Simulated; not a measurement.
# Simulated STM of Pb(332), part 3 of 3

What would an STM show on Pb(332) at several biases?

Plane-wave DFT, PBE, built-in PAW (the session's first sound run).

So far. Step 2 (Relaxing the slab): The work function of the upper face is 3.82 eV.

**3. Images and spectra (continued)**

Level of this step: plane-wave DFT, PBE, built-in PAW; Tersoff-Hamann images.

Band density in the cb plane at fractional x = 0.000, with atoms of Pb within 0.2 Å of it.

Ten even steps from '0' (0.00 × 1e-2 Å⁻³) to '9' (2.64 × 1e-2 Å⁻³), each cell a mean:
```
00001122222211111123468633466421000000000000
00001122222211111123699699657421000000000000
00001122222222222222479643355310000000000000
00001111111122223222234433332110000000000000
00011222222223333222111122221100000000000000
00123323234333333322111111211111000000000000
00124245425432221111111111222222221000000000
00123322234332211111111122333223343100000000
00012222211112211111222333453366243100000000
00122221110111111123323334455322232100000000
00123332111112221123334323333332211000000000
00123322211223443212333222111222110000000000
00011122222134444211122211112232210000000000
00000011234344233211111001112332210000000000
00000001124443221111111111223332110000000000
00000001122322110001111223444443100000000000
00000011233222211111112344355334210000000000
00000012333322211233332344255233210000000000
00000112333221112333443223333332100000000000
00000123443222212321342111223321100000000000
00001235433466432333432111223321100000000000
00001245398869742222111122233321100000000000
00001245334588532111111122233321000000000000
00001123444553211111223333344321000000000000
```
Columns run along c (16.0 Å, from fractional 0.25 to 0.87 of the cell), rows up along b (16.4 Å). Atoms in or near the plane, at fractional coordinates: Pb at (0.35, 0.73), Pb at (0.39, 0.09), Pb at (0.43, 0.45), Pb at (0.47, 0.82), Pb at (0.51, 0.19), Pb at (0.56, 0.56), Pb at (0.59, 0.93), Pb at (0.63, 0.29), Pb at (0.67, 0.64).

Band density in the cb plane at fractional x = 0.000, with atoms of Pb within 0.2 Å of it.

Ten steps, logarithmic in the rise over the least value, from '0' (0.000 Å⁻³) to '9' (0.060 Å⁻³), each cell a mean:
```
12345667777766666677788888888764321000000000
12345677777766666667898899888764321000000000
12345677777777777777889888787654211000000000
12456677666677777787778888876543211000000000
23567888777777787787666677766544321100000000
34678888778888888887666677777665543221000000
34688889978887777665666677888888776532100000
34578777788887766555566778898888888653210000
34567777777777766556777788897899898754210000
45677777666666666568888778888778898653210000
45677777766667776678877877778888876542110000
45677777777778888778887767777777765432100000
34456667777688889766777766667777765431100000
12334556677788888766666666666777665321100000
01123345677888887666666667777777654321000000
00112345567777665556677788888887654321000000
00112345667777665566677898888788754311000000
00122456677777767777777888788888754210000000
00123456777776677777787777777887643210000000
01123567788777677777777666777766532110000000
01234678877788777787877666777665432100000000
01235678799989877777666677777665432100000000
01235678888889877666556677777655321100000000
11234677888887777776667788887654321100000000
```
Columns run along c (16.0 Å, from fractional 0.25 to 0.87 of the cell), rows up along b (16.4 Å). Atoms in or near the plane, at fractional coordinates: Pb at (0.35, 0.73), Pb at (0.39, 0.09), Pb at (0.43, 0.45), Pb at (0.47, 0.82), Pb at (0.51, 0.19), Pb at (0.56, 0.56), Pb at (0.59, 0.93), Pb at (0.63, 0.29), Pb at (0.67, 0.64).

By hand: a state at energy E under a flat barrier decays with κ = 0.512 √(barrier in eV) Å⁻¹. For the window at +0.05 V the mean barrier is 3.82 − (+0.03) = 3.80 eV, so κ = 1.00 Å⁻¹ for states at the zone centre; the fit gives 1.17 Å⁻¹. It is larger, as for states with momentum along the surface, which decay faster.

Over the biases and setpoints the corrugation runs from 1.2 to 2.3 Å.

**4. A changed input**

A run with a changed input: it repeats the earlier run that gave the images with kpoints.mp_grid.grid from [18, 4, 1] to [4, 1, 1]; its output block differs too.

input.yaml

```yaml
crystal:
  lattice:
    - [3.50017857, 0.0, 0.0]
    - [0.0, 16.41729271, 0.0]
    - [0.0, 0.0, 25.9704201407]
  atoms:
    - { symbol: Pb, position: [0.5, 0.54545455, 0.3272954367] }
    - { symbol: Pb, position: [0.0, 0.72727273, 0.3476136206] }
    - { symbol: Pb, position: [0.5, 0.90909091, 0.3679318045] }
    - { symbol: Pb, position: [0.0, 0.09090909, 0.3882499884] }
    - { symbol: Pb, position: [0.5, 0.27272727, 0.4085681723] }
    - { symbol: Pb, position: [0.0, 0.45454545, 0.4288863563] }
    - { symbol: Pb, position: [0.5, 0.6350459181, 0.4458421773] }
    - { symbol: Pb, position: [0.0, 0.8190823754, 0.4681871415] }
    - { symbol: Pb, position: [0.5, 0.0040885845, 0.4892604221] }
    - { symbol: Pb, position: [0.0, 0.1913437732, 0.5116841765] }
    - { symbol: Pb, position: [0.5, 0.3750821573, 0.5369450031] }
    - { symbol: Pb, position: [0.0, 0.5584238343, 0.5572505913] }
    - { symbol: Pb, position: [0.5, 0.7398668285, 0.5787947682] }
    - { symbol: Pb, position: [0.0, 0.9252800664, 0.5926204427] }
    - { symbol: Pb, position: [0.5, 0.1020972562, 0.6130772126] }
    - { symbol: Pb, position: [0.0, 0.2850052218, 0.6346207171] }
    - { symbol: Pb, position: [0.5, 0.4678617985, 0.6592013839] }
    - { symbol: Pb, position: [0.0, 0.6439294276, 0.674374188] }
kpoints:
  mp_grid: { grid: [4, 1, 1] }
hamiltonian:
  xc: pbe
scf:
  occupations: { method: fermi_dirac, width: 0.05 }
  convergence: { dr2_threshold: 1.0e-09 }
  n_extra_bands: 34
efield:
  axis: 3
  dipole_correction: true
  ramp_position: 0.97
  ramp_width: 0.06
output:
  band_densities: [{ e_range: [-0.4, 0] }, { e_range: [0, 0.4] }]
  write_potential: true
  write_density: true
  volumetric_format: npy
```

On the command line:

```console
$ dft run input.yaml --threads 8 --pin off --max-ram 12288MiB --backend cpu --events-out ev --progress --plain --runs-dir out
```

Numbers of over 12 decimals in the logs are rounded to 6 here.

The program printed:

```text
[...]
Crystal: 18 atoms, lattice volume = 1492.350 Å³
Basis set: ecut = 420 eV, 29147 PW (Γ)
Bands: 160, of which v1, the nominal top of the filled ones, is band 126 counted from 1 (125 counted from 0)
Symmetry: 2 space group operations
[...]
k-points: 3 of 4
[...]
SCF iter   1: F=—  HF=-214312.582149 eV  |F-HF|=—  |Δ(HF+E_count)|=         —  Δρ=2.00e-3  dr2=2.77e-1  ethr=1.77e-3  p=-0.004 e·Å  D=-4.25e-4 V/Å  ΔV_dip=0.01 eV  dr2_dipole=3.58e-3  V_vac-E_F(+/−)=3.57/3.56 eV  ⟨swp⟩=6.3  Hψ=1877  notcnv=0  defer=30
[...]
SCF iter  10: F=-214312.543319 eV  HF=-214312.543319 eV  |F-HF|=0.00e0  |Δ(HF+E_count)|=  6.11e-10  Δρ=1.03e-7  dr2=2.69e-10  ethr=1.00e-12  p=-0.006 e·Å  D=-7.54e-4 V/Å  ΔV_dip=0.02 eV  dr2_dipole=4.05e-12  V_vac-E_F(+/−)=3.69/3.68 eV  ⟨swp⟩=15.3  Hψ=2386  notcnv=0
SCF 1 converged in 10 iterations: F = -214312.543319 eV  dr2 = 2.69e-10
[...]
WARN: The output density's exchange-correlation potential varies sharply where the density is thin. Do not read a vacuum level from v_tot or v_xc, or from such a field of the output density. On a cell that repeats whose density bears no net charge and no dipole along the vacuum's axis use v_es (v_loc + v_h of the components); under efield.dipole_correction with no amplitude use v_es + v_field, which holds any externa [...]
SCF converged after 10 iterations
Free energy (F): -214312.543319 eV
[...]
Internal energy: -214312.445743 eV  (E = F + TS)
E sigma→0 (E₀):  -214312.494531 eV
Entropy (-TS):   -0.097576 eV (-5.421 meV/atom)
Fermi energy:    1.723924 eV
Dipole field:    D = -0.000755 V/Å  (p = -0.006227 e·Å, saw-weighted, corrected)
Work function:   Φ+ = 3.6946 eV   Φ− = 3.6750 eV
[...]
--- Band table (eV) ---
  k-point 0: bands = [... 122 lower, 1.7096, 1.9728, 2.2440, 2.3455, 2.4359, 2.6511, 2.9534, 3.0746, ... 30 higher]
  k-point 1: bands = [... 122 lower, 0.9239, 1.1116, 1.3264, 1.5884, 1.8648, 1.8904, 1.9141, 2.0916, ... 30 higher]
  k-point 2: bands = [... 122 lower, -0.1478, -0.1412, 0.4522, 0.4647, 1.5991, 1.6347, 1.6496, 1.6754, ... 30 higher]
--- Band densities, each state counted as filled ---
  window                                       electrons  max residual (eV)  cut levels
  e_range: [-0.4, 0]                            4.500000             3.1e-6           0
  e_range: [0, 0.4]                             4.500000             2.3e-5           0
```

The job ended after 25 s (8 threads of Arm Neoverse N1, shared host; peak memory 2.8 GiB).

```tsv
quantity	this run	earlier run	difference
work function, upper face (eV)	3.695	3.821	-0.13
dipole along the normal (e·Å)	-0.006227	-0.003452	-0.0028
decay constant at -0.4 V (Å⁻¹)	1.120	1.110	0.010
decay constant at +0.4 V (Å⁻¹)	1.012	1.056	-0.044
```

What moves beyond 0.01 in its unit (for the dipole 0.5 % and 5e-5 e·Å): dipole along the normal (-0.00277 e·Å), work function, upper face (-0.126 eV), decay constant at +0.4 V (-0.0439 Å⁻¹) and decay constant at -0.4 V (+0.0101 Å⁻¹).

The change shows in the results, which are not taken further.

**5. A changed input**

An input spoilt on purpose, to show how the run answers: it repeats the earlier run that gave the images with efield.ramp_width from 0.06 to 0.9, and scf.max_iter set to 50; its output block differs too.

Edit input.yaml of step 4 so:

```diff
@@ -25,3 +25,3 @@
 kpoints:
-  mp_grid: { grid: [4, 1, 1] }
+  mp_grid: { grid: [18, 4, 1] }
 hamiltonian:
@@ -32,2 +32,3 @@
   n_extra_bands: 34
+  max_iter: 50
 efield:
@@ -36,3 +37,3 @@
   ramp_position: 0.97
-  ramp_width: 0.06
+  ramp_width: 0.9
 output:
```

The program printed:

```text
scf.n_extra_bands = 34 over 126 filled bands (N_el = 252.0): the run solves 160 bands
Engine: dft, aarch64-unknown-linux-gnu
Pseudopotentials: kind: paw
Pseudopotential: Pb, paw, valence charge 14, recommended cutoff 420 eV (normal), Pb.paw
Functional definition: PBE
  parameter kappa = 0.804
  parameter beta = 0.066725
  exchange = pbe_x(kappa = kappa, mu = beta*pi^2/3)
  correlation = pbe_c(beta = beta)
Crystal: 18 atoms, lattice volume = 1492.350 Å³
Basis set: ecut = 420 eV, 29147 PW (Γ)
Bands: 160, of which v1, the nominal top of the filled ones, is band 126 counted from 1 (125 counted from 0)
Symmetry: 2 space group operations
Space group: Pm (ITA 6), of the structure as read, at distance tolerance 1.1e-4 Å
k-points: 30 of 72 (time reversal used)
Non-local potential: Pb, projectors of the file, l = 0: 2, l = 1: 2, l = 2: 2, l = 3: 2
PAW form: soft (Blöchl's): semilocal exchange-correlation on the pseudo side does not see the compensation charge
PAW one-centre angular grid: Pb, 590 points (default); XC on 64 Gauss nodes
Initial density: superposition of atomic densities (neutral atoms: chi_scale 0, normalization atom), corrected by the library's trained network
Initial wavefunctions: pseudopotential atomic-orbital guess
Functional: x = pbe(κ = 0.804, μ = 0.219515), c = pbe(β = 0.066725)
Error: efield: ion 0 (Pb) at fractional coordinate 0.3273 along the field axis lies inside the sawtooth ramp with 2 of the planes that the density is read on at each end, [0.9589, 0.8811] — the ramp must sit in vacuum (an ion there feels the fictitious reversed slope); set or move the ramp (efield.ramp_position / ramp_width) or move the geometry
```

Run time: 0.86 s. Hardware: 8 threads; peak memory 3.3 GiB.

The input was rejected at the start.

The program's message: “Error: efield: ion 0 (Pb) at fractional coordinate 0.3273 along the field axis lies inside the sawtooth ramp with 2 of the planes that the density is read on at each end, [0.9589, 0.8811] — the ramp m …”

The fault put into the input: a ramp so wide that it reaches the atoms.

**6. Summary of results**

```
work function                                                        : 3.82 eV
filled states, sample bias -0.05 V, setpoint the mean density at 4 Å : corrugation 2.3 Å, highest over Pb
filled states, sample bias -0.4 V, setpoint the mean density at 4 Å  : corrugation 1.2 Å, highest over Pb
filled states, sample bias -1.2 V, setpoint the mean density at 4 Å  : corrugation 1.7 Å, highest over Pb
empty states, sample bias +0.05 V, setpoint the mean density at 4 Å  : corrugation 2.2 Å, highest over Pb
empty states, sample bias +0.4 V, setpoint the mean density at 4 Å   : corrugation 1.9 Å, highest over Pb
empty states, sample bias +1.2 V, setpoint the mean density at 4 Å   : corrugation 2.1 Å, highest over Pb
```

The bright spots lie over Pb in the filled states and over Pb in the empty states, with corrugations from 1.2 to 2.3 Å. Between 3 and 5 Å the density falls as exp(−2κz) with κ from 0.96 to 1.17 Å⁻¹, so the current drops by a factor of 6.8 to 10 per ångström. On this stepped face the corrugation is mostly the profile of the step. Windows of 0.1 eV or less hold few states of the mesh, so their images are sensitive to sampling. The Tersoff-Hamann model takes an s-wave tip and leaves out forces between tip and sample. Images nearer than 3 Å are at the edge of what it can describe. The in-plane cell was held at the value typed in, not relaxed. Spin-orbit coupling is left out, which matters for the bands of elements this heavy.

[Logs are printed without paths, hosts, clocks, repeated set-up lines and the standing remarks that a program may print on its own settings, such as how far it seeks lower states.]

[Hosts, paths, dates, database ids (printed as entryN), source tags and the programs' standing remarks are cut or masked in the printed files.]
